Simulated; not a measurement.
Entries from a set of simulations; values are calculated unless marked as measured.

```
! title: Simulated STM of Cu(110)-(2x1)-O added row
! method: plane-wave DFT, PBE-D3(BJ), built-in PAW; Tersoff-Hamann images (and 2 further levels or steps)
! program: unnamed code
! settings of one run: cutoff 420 eV, 16×12×1 k-mesh, Fermi-Dirac occupations, smearing width 0.05 eV, surface Cu(110)-(2x1)-O added row, biases (-0.05, -0.4, -1.2, 0.05, 0.4, 1.2) V, heights (3.5) Å
! cost: 4 runs, 5.2 min in all on 4 threads of Intel Xeon 6975P-C (Granite Rapids), shared host (the runs of this entry)
! notes: This run has no spin polarisation although its electron count is odd. The program’s warnings: published levels not confirmed and xc potential rough in thin density. Windows of 0.1 eV or less hold few states of the mesh, so their images are sensitive to sampling. The in-plane cell was held at the value typed in, not relaxed.
! work function: 4.75 eV
! filled states, sample bias -0.05 V, setpoint the mean density at 3.5 Å: corrugation 0.033 Å, highest over O
! filled states, sample bias -0.4 V, setpoint the mean density at 3.5 Å: corrugation 0.62 Å, highest over Cu
! filled states, sample bias -1.2 V, setpoint the mean density at 3.5 Å: corrugation 0.59 Å, highest over O
! empty states, sample bias +0.05 V, setpoint the mean density at 3.5 Å: corrugation 0.86 Å, highest over Cu
! empty states, sample bias +0.4 V, setpoint the mean density at 3.5 Å: corrugation 0.70 Å, highest over Cu
! empty states, sample bias +1.2 V, setpoint the mean density at 3.5 Å: corrugation 0.57 Å, highest over Cu
CELL_PARAMETERS angstrom
3.61000 0.00000 0.00000
0.00000 5.10531 0.00000
0.00000 0.00000 22.20531
ATOMIC_POSITIONS crystal
Cu 0.00000 0.00000 0.38279
Cu 0.00000 0.50000 0.38279
Cu 0.50000 0.25000 0.44027
Cu 0.50000 0.75000 0.44027
Cu 0.00000 0.00000 0.49622
Cu 0.00000 0.50000 0.49813
Cu 0.50000 0.25654 0.55289
Cu 0.50000 0.74346 0.55289
Cu 0.00000 0.00000 0.61429
O 0.50000 0.00000 0.62356
```

[Logs are printed without paths, hosts, clocks, repeated set-up lines and the standing remarks that a program may print on its own settings, such as how far it seeks lower states.]

[Hosts, paths, dates, database ids (printed as entryN), source tags and the programs' standing remarks are cut or masked in the printed files.]
